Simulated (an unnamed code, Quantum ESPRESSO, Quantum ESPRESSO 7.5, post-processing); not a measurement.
# C chain with one Co atom in line: ballistic transmission

How well does the junction conduct in the ballistic limit? It is: C chain with one Co atom in line.

Method: plane-wave DFT, PBE, GBRV ultrasoft pseudopotentials (cross-check by the unnamed code with PAW datasets), in Quantum ESPRESSO 7.5.

This is a report of a sequence of runs, with most program output left out.

## Step 1: The starting structure

The cell holds 13 atoms: 12 C and 1 Co. Its edges and angles: a = 7.500 Å, b = 7.500 Å, c = 17.389 Å, α = 90.0°, β = 90.0°, γ = 90.0°. Regions: left lead, 6 atoms (6 C); channel, 1 atom (1 Co); right lead, 6 atoms (6 C). Vacuum lies along a and b. The structure is stacked along c, and the current runs across the ab planes.

## Step 2: SCF with pw.x

One periodic cell holds a stretch of lead, the junction and more lead; the atoms stay as built.

Input file scf.in:

```
&control
  prefix = 'scf'
  outdir = './out'
  pseudo_dir = './pseudo'
  calculation = 'scf'
  tprnfor = .true.
/
&system
  ibrav = 0
  nat = 13
  ntyp = 2
  ecutwfc = 34
  ecutrho = 170
  occupations = 'smearing'
  smearing = 'mv'
  degauss = 0.01
  nspin = 2
  starting_magnetization(2) = 0.33
/
&electrons
  conv_thr = 1e-07
  mixing_beta = 0.25
  electron_maxstep = 120
  mixing_mode = 'local-TF'
/
ATOMIC_SPECIES
  C   12.0110  c_pbe_v1.2.uspp.F.UPF
  Co  58.9332  co_pbe_v1.2.uspp.F.UPF
CELL_PARAMETERS angstrom
  7.50000000000000 0.00000000000000 0.00000000000000
  0.00000000000000 7.50000000000000 0.00000000000000
  0.00000000000000 0.00000000000000 17.38940000000000
ATOMIC_POSITIONS crystal
  C   0.500000000000 0.500000000000 0.000000000000
  C   0.500000000000 0.500000000000 0.073608060083
  C   0.500000000000 0.500000000000 0.147216120165
  C   0.500000000000 0.500000000000 0.220824180248
  C   0.500000000000 0.500000000000 0.294432240330
  C   0.500000000000 0.500000000000 0.368040300413
  Co  0.500000000000 0.500000000000 0.463195969959
  C   0.500000000000 0.500000000000 0.558351639505
  C   0.500000000000 0.500000000000 0.631959699587
  C   0.500000000000 0.500000000000 0.705567759670
  C   0.500000000000 0.500000000000 0.779175819752
  C   0.500000000000 0.500000000000 0.852783879835
  C   0.500000000000 0.500000000000 0.926391939917
K_POINTS automatic
  1 1 3 0 0 0
```

Launch:

```sh
$ OMP_NUM_THREADS=1 mpirun -n 2 pw.x -nk 1 -in scf.in > scf.out
```

Read from the output:

- free energy: -5921.0721 eV
- Fermi energy: -3.895 eV
- magnetization: 1.69 μB
- absolute magnetization: 2.33 μB

The run needed 31 iterations to bring the estimated error under 1e-07 Ry; the largest force on any atom, held or free, is 4.25 eV/Å. The cell keeps a moment of 1.7 μB.

## Step 3: Transmission with pwcond.x, spin up

prefixt takes both regions from one run: the lead from 0 to bdl, the scattering region from bdl to bds (units of alat). ikind = 1 puts the same lead on both sides. The program's T_tot counts both spins in a run without spin; the tables below give T per spin.

Input file cond_up.in:

```
&inputcond
  outdir = './out'
  prefixt = 'scf'
  tran_file = 'cond_up.dat'
  bdl = 0.6826666667
  bds = 2.3185866667
  ikind = 1
  ewind = 4.0
  epsproj = 1e-05
  nz1 = 7
  iofspin = 1
  energy0 = 2.0
  denergy = -0.1
/
1
  0.00000000 0.00000000 1.00000000
41
```

Launch:

```sh
$ OMP_NUM_THREADS=1 mpirun -n 2 pwcond.x -in cond_up.in > cond_up.out
```

This step gave:

```
lead channels, spin up                   : 2
transmission at the Fermi level, spin up : 1.161
```

Per spin. Table of open channels, up by energy, zero at the Fermi level:

```
energy (eV)  open channels, up
      -2.00                  2
      -1.80                  2
      -1.60                  2
      -1.40                  2
      -1.20                  2
      -1.00                  2
      -0.90                  2
      -0.70                  2
      -0.50                  2
      -0.30                  2
      -0.10                  2
       0.00                  2
       0.10                  2
       0.30                  2
       0.50                  2
       0.70                  2
       0.90                  2
       1.00                  2
       1.20                  2
       1.40                  2
       1.60                  2
       1.80                  2
       2.00                  2
```

Per spin. The transmission, up by energy, zero at the Fermi level:

```csv
energy (eV),"transmission, up"
-2.00,1.28
-1.90,1.26
-1.80,1.23
-1.70,1.21
-1.60,1.19
-1.50,1.18
-1.40,1.17
-1.20,1.16
-1.10,1.15
-1.00,1.15
-0.90,1.15
-0.80,1.15
-0.70,1.16
-0.60,1.16
-0.50,1.16
-0.40,1.16
-0.30,1.16
-0.20,1.16
-0.10,1.16
0.00,1.16
0.10,1.15
0.20,0
0.30,1.08
0.40,1.10
0.50,1.11
0.60,1.10
0.70,1.10
0.80,1.09
0.90,1.08
1.00,1.08
1.10,1.08
1.20,1.07
1.40,1.07
1.50,1.08
1.60,1.08
1.70,1.08
1.80,1.09
1.90,1.10
2.00,1.11
```

At no point does T exceed the number of channels. That doesn't clear the run: at some energies its lead has fewer channels than the second code's.

## Step 4: Transmission with pwcond.x, spin down

cond_dn.in is the input of step 3 with these lines changed:

```diff
@@ -3,3 +3,3 @@
   prefixt = 'scf'
-  tran_file = 'cond_up.dat'
+  tran_file = 'cond_dn.dat'
   bdl = 0.6826666667
@@ -10,3 +10,3 @@
   nz1 = 7
-  iofspin = 1
+  iofspin = 2
   energy0 = 2.0
```

Launch:

```sh
$ OMP_NUM_THREADS=1 mpirun -n 2 pwcond.x -in cond_dn.in > cond_dn.out
```

This step gave:

```
lead channels, spin down                   : 2
transmission at the Fermi level, spin down : 1.593
```

Per spin. The open channels, down by energy, zero at the Fermi level:

```
energy (eV)  open channels, down
      -2.00                    2
      -1.80                    2
      -1.60                    2
      -1.40                    2
      -1.20                    2
      -1.00                    2
      -0.90                    2
      -0.70                    2
      -0.50                    2
      -0.30                    2
      -0.10                    2
       0.00                    2
       0.10                    0
       0.30                    2
       0.50                    2
       0.70                    2
       0.90                    2
       1.00                    2
       1.20                    2
       1.40                    2
       1.60                    2
       1.80                    2
       2.00                    2
```

Per spin. The transmission, down by energy, zero at the Fermi level:

| energy (eV) | transmission, down |
| --- | --- |
| -2.00 | 1.94 |
| -1.90 | 1.97 |
| -1.80 | 1.99 |
| -1.70 | 2.00 |
| -1.60 | 2.00 |
| -1.50 | 1.99 |
| -1.40 | 1.99 |
| -1.20 | 1.97 |
| -1.10 | 1.96 |
| -1.00 | 1.95 |
| -0.90 | 1.94 |
| -0.80 | 1.93 |
| -0.70 | 1.92 |
| -0.60 | 1.91 |
| -0.50 | 1.90 |
| -0.40 | 1.89 |
| -0.30 | 1.86 |
| -0.20 | 1.83 |
| -0.10 | 1.76 |
| 0.00 | 1.59 |
| 0.10 | 0 |
| 0.20 | 0 |
| 0.30 | 1.63 |
| 0.40 | 1.70 |
| 0.50 | 1.68 |
| 0.60 | 1.65 |
| 0.70 | 1.62 |
| 0.80 | 1.58 |
| 0.90 | 1.54 |
| 1.00 | 1.51 |
| 1.10 | 1.47 |
| 1.20 | 1.44 |
| 1.40 | 1.39 |
| 1.50 | 1.37 |
| 1.60 | 1.35 |
| 1.70 | 1.33 |
| 1.80 | 1.32 |
| 1.90 | 1.31 |
| 2.00 | 1.30 |

## Step 5: Both spins together

Read from the output:

* conductance: 1.377 G₀
* spin polarisation: -0.1569

Per spin. The transmission by energy, zero at the Fermi level:

| energy (eV) | up | down |
| --- | --- | --- |
| -2.00 | 1.28 | 1.94 |
| -1.90 | 1.26 | 1.97 |
| -1.70 | 1.21 | 2.00 |
| -1.60 | 1.19 | 2.00 |
| -1.40 | 1.17 | 1.99 |
| -1.30 | 1.16 | 1.98 |
| -1.20 | 1.16 | 1.97 |
| -1.00 | 1.15 | 1.95 |
| -0.90 | 1.15 | 1.94 |
| -0.80 | 1.15 | 1.93 |
| -0.60 | 1.16 | 1.91 |
| -0.50 | 1.16 | 1.90 |
| -0.30 | 1.16 | 1.86 |
| -0.20 | 1.16 | 1.83 |
| -0.10 | 1.16 | 1.76 |
| 0.00 | 1.16 | 1.59 |
| 0.10 | 1.15 | 0 |
| 0.20 | 0 | 0 |
| 0.30 | 1.08 | 1.63 |
| 0.50 | 1.11 | 1.68 |
| 0.60 | 1.10 | 1.65 |
| 0.80 | 1.09 | 1.58 |
| 0.90 | 1.08 | 1.54 |
| 1.00 | 1.08 | 1.51 |
| 1.20 | 1.07 | 1.44 |
| 1.30 | 1.07 | 1.42 |
| 1.40 | 1.07 | 1.39 |
| 1.60 | 1.08 | 1.35 |
| 1.70 | 1.08 | 1.33 |
| 1.90 | 1.10 | 1.31 |
| 2.00 | 1.11 | 1.30 |

## Step 6: The open system, spin up, with ewind = 6.0 and epsproj = 1e-07

How much does a setting matter? One run is repeated with a change.

Input file cond_up.w.in:

```
&inputcond
  outdir = './out'
  prefixt = 'scf'
  tran_file = 'cond_up.w.dat'
  bdl = 0.6826666667
  bds = 2.3185866667
  ikind = 1
  ewind = 6.0
  epsproj = 1e-07
  nz1 = 7
  iofspin = 1
  energy0 = 2.0
  denergy = -0.1
/
1
  0.00000000 0.00000000 1.00000000
41
```

Launch:

```sh
$ OMP_NUM_THREADS=1 mpirun -n 2 pwcond.x -in cond_up.w.in > cond_up.w.out
```

Beside the run it was changed from:

```
                                quantity  this run  unchanged run  difference
transmission at the Fermi level, spin up     1.161          1.161     -4.0e-4
```

Over all energies T moves by up to 8.0e-4, at -2 eV.

The physical values in this table stay within 0.05 %.

## Step 7: The same in the unnamed code

As a check, the same structure is run in the unnamed code.

Level of this step: plane-wave DFT, PBE, unnamed-code PAW (unnamed code).

Input file input.yaml:

```yaml
crystal:
  lattice:
    - [7.5, 0.0, 0.0]
    - [0.0, 7.5, 0.0]
    - [0.0, 0.0, 17.3894]
  atoms:
    - { symbol: C, position: [0.5, 0.5, 0.0] }
    - { symbol: C, position: [0.5, 0.5, 0.0736080601] }
    - { symbol: C, position: [0.5, 0.5, 0.1472161202] }
    - { symbol: C, position: [0.5, 0.5, 0.2208241802] }
    - { symbol: C, position: [0.5, 0.5, 0.2944322403] }
    - { symbol: C, position: [0.5, 0.5, 0.3680403004] }
    - { symbol: Co, position: [0.5, 0.5, 0.46319597], spin: 2.0 }
    - { symbol: C, position: [0.5, 0.5, 0.5583516395] }
    - { symbol: C, position: [0.5, 0.5, 0.6319596996] }
    - { symbol: C, position: [0.5, 0.5, 0.7055677597] }
    - { symbol: C, position: [0.5, 0.5, 0.7791758198] }
    - { symbol: C, position: [0.5, 0.5, 0.8527838798] }
    - { symbol: C, position: [0.5, 0.5, 0.9263919399] }
magnetization:
  spin_polarized: true
kpoints:
  mp_grid: { grid: [1, 1, 4] }
hamiltonian:
  xc: pbe
scf:
  occupations: { method: fermi_dirac, width: 0.1 }
  convergence: { dr2_threshold: 1.0e-08 }
output:
  transmission:
    leads: [[0, 1]]
    e_range: [-2.0, 2.0]
    de: 0.05
    kmesh: [1, 1]
    reduced_basis: true
  write_potential: true
  write_density: true
  volumetric_format: npy
  elf: true
```

Launch:

```sh
$ dft run input.yaml --threads 2 --pin off --max-ram 4096MiB --backend cpu --events-out ev --progress --plain --runs-dir out
```

It took 2.7 min on 2 threads; peak memory 1.4 GiB.

Numbers from this step:

- free energy: -8121.5779 eV
- energy at zero smearing: -8121.4811 eV
- smearing term TS: 0.1935 eV
- Fermi energy: -3.881 eV
- magnetization: 2.015 μB
- absolute magnetization: 2.204 μB
- symmetry operations: 16
- transmission at the Fermi level, spin up: 1.194
- transmission at the Fermi level, spin down: 1.796
- step of the lead's Hamiltonian over a period: 8.3 meV

Per spin. The transmission by energy, zero at the Fermi level:

| energy (eV) | up | down |
| --- | --- | --- |
| -2.00 | 1.44 | 1.94 |
| -1.85 | 1.40 | 1.98 |
| -1.70 | 1.37 | 2.00 |
| -1.60 | 1.36 | 2 |
| -1.45 | 1.33 | 1.99 |
| -1.30 | 1.31 | 1.98 |
| -1.15 | 1.30 | 1.97 |
| -1.05 | 1.29 | 1.95 |
| -0.90 | 1.27 | 1.93 |
| -0.75 | 1.26 | 1.91 |
| -0.60 | 1.24 | 1.89 |
| -0.50 | 1.24 | 1.88 |
| -0.35 | 1.22 | 1.86 |
| -0.20 | 1.21 | 1.83 |
| -0.05 | 1.20 | 1.80 |
| 0.00 | 1.19 | 1.80 |
| 0.05 | 1.19 | 1.79 |
| 0.20 | 1.18 | 1.76 |
| 0.35 | 1.17 | 1.72 |
| 0.50 | 1.15 | 1.68 |
| 0.60 | 1.15 | 1.66 |
| 0.75 | 1.14 | 1.62 |
| 0.90 | 1.13 | 1.58 |
| 1.05 | 1.12 | 1.54 |
| 1.15 | 1.12 | 1.51 |
| 1.30 | 1.11 | 1.47 |
| 1.45 | 1.11 | 1.43 |
| 1.60 | 1.11 | 1.40 |
| 1.70 | 1.11 | 1.38 |
| 1.85 | 1.11 | 1.35 |
| 2.00 | 1.11 | 1.32 |

Per spin. The open channels, up = down stays at 2 for energy from -2 to 2 eV.

Spin density in the ca plane at fractional y = 0.500, with atoms of C and Co within 0.2 Å of it.

Ten even steps from '0' (0.0 e/Å³) to '9' (4.2 e/Å³), each cell a mean:
```
00000000000000000000000000000000000000000000
00000000000000000000000000000000000000000000
00000000000000000000000000000000000000000000
00000000000000000000000000000000000000000000
00000000000000000000000000000000000000000000
00000000000000000000000000000000000000000000
00000000000000000000000000000000000000000000
00000000000000000000100000000000000000000000
00000000000000000002940000000000000000000000
00000000000000000001520000000000000000000000
00000000000000000000000000000000000000000000
00000000000000000000000000000000000000000000
00000000000000000000000000000000000000000000
00000000000000000000000000000000000000000000
00000000000000000000000000000000000000000000
00000000000000000000000000000000000000000000
00000000000000000000000000000000000000000000
00000000000000000000000000000000000000000000
```
Columns run along c (17.4 Å), rows up along a (7.5 Å). Atoms in or near the plane, at fractional coordinates: C at (0.00, 0.50), C at (0.07, 0.50), C at (0.15, 0.50), C at (0.22, 0.50), C at (0.29, 0.50), C at (0.37, 0.50), Co at (0.46, 0.50), C at (0.56, 0.50), C at (0.63, 0.50), C at (0.71, 0.50), C at (0.78, 0.50), C at (0.85, 0.50), C at (0.93, 0.50).

Electrostatic potential energy in the ca plane at fractional y = 0.500, with atoms of C and Co within 0.2 Å of it. With pseudopotentials it is smooth inside the atoms' cores, unlike the true potential.

Ten even steps from '0' (-69 eV) to '9' (2 eV), each cell a mean:
```
99999999999999999999999999999999999999999999
99999999999999999999999999999999999999999999
99999999999999999999999999999999999999999999
99999999999999999999999999999999999999999999
99999999999999999999999999999999999999999999
99999999999999999999999999999999999999999999
99999999999999999998789999999999999999999999
47646745755754764774237755755764764674575575
03202301300410320351004400400310220130140041
15313412512521531462015512521531441351251152
78878878877887887886568878887887887887887788
99999999999999999999999999999999999999999999
99999999999999999999999999999999999999999999
99999999999999999999999999999999999999999999
99999999999999999999999999999999999999999999
99999999999999999999999999999999999999999999
99999999999999999999999999999999999999999999
99999999999999999999999999999999999999999999
```
Columns run along c (17.4 Å; values clipped at the 3rd and 97th percentile), rows up along a (7.5 Å). Atoms in or near the plane, at fractional coordinates: C at (0.00, 0.50), C at (0.07, 0.50), C at (0.15, 0.50), C at (0.22, 0.50), C at (0.29, 0.50), C at (0.37, 0.50), Co at (0.46, 0.50), C at (0.56, 0.50), C at (0.63, 0.50), C at (0.71, 0.50), C at (0.78, 0.50), C at (0.85, 0.50), C at (0.93, 0.50).

## Step 8: All levels side by side

All levels:

```
  step  T at the Fermi level (sum over the spins)  conductance (G0)  r.m.s. T(E) from the first  CPU time of the step (s)  peak memory (GiB)
unnamed                                      2.99                 -                           0                     312.7              1.401
pwcond                                      2.755             1.377                      0.5495                         -                  -
```

Sum over both spins. Table of transmission by energy, zero at the Fermi level:

```csv
energy (eV),unnamed code,pwcond
-2.00,3.38,3.22
-1.90,3.38,3.23
-1.70,3.37,3.21
-1.60,3.36,3.19
-1.40,3.32,3.16
-1.30,3.29,3.14
-1.20,3.27,3.12
-1.00,3.23,3.10
-0.90,3.20,3.09
-0.80,3.18,3.08
-0.60,3.14,3.07
-0.50,3.11,3.06
-0.30,3.07,3.03
-0.20,3.04,2.99
-0.10,3.02,2.93
0.00,2.99,2.75
0.10,2.96,1.15
0.20,2.93,0
0.30,2.90,2.71
0.50,2.84,2.79
0.60,2.81,2.75
0.80,2.74,2.67
0.90,2.71,2.63
1.00,2.67,2.59
1.20,2.61,2.52
1.30,2.58,2.49
1.40,2.55,2.46
1.60,2.50,2.43
1.70,2.48,2.42
1.90,2.45,2.41
2.00,2.43,2.41
```

## Step 9: What came out

| Quantity | Value |
| --- | --- |
| conductance by pwcond, in doubt | 1.38 G₀ |
| conductance by the unnamed code | 1.49 G₀ |

In words: pwcond (PBE, GBRV ultrasoft) gives 1.38 G₀ and the unnamed code (PAW) 1.49 G₀ a cell at the Fermi level; the pwcond value is in doubt, since its lead loses channels near the Fermi level. No independent third code was run. The geometry is as built, not relaxed, and the leads are short.

[Logs are printed without paths, hosts, clocks, repeated set-up lines and the standing remarks that a program may print on its own settings, such as how far it seeks lower states.]

[Hosts, paths, dates, database ids (printed as entryN), source tags and the programs' standing remarks are cut or masked in the printed files.]

[Maps of the electrostatic potential energy from the unnamed code leave out the sawtooth potential of an applied field or a dipole correction, so their vacuum need not be flat; planar profiles and work functions include it.]
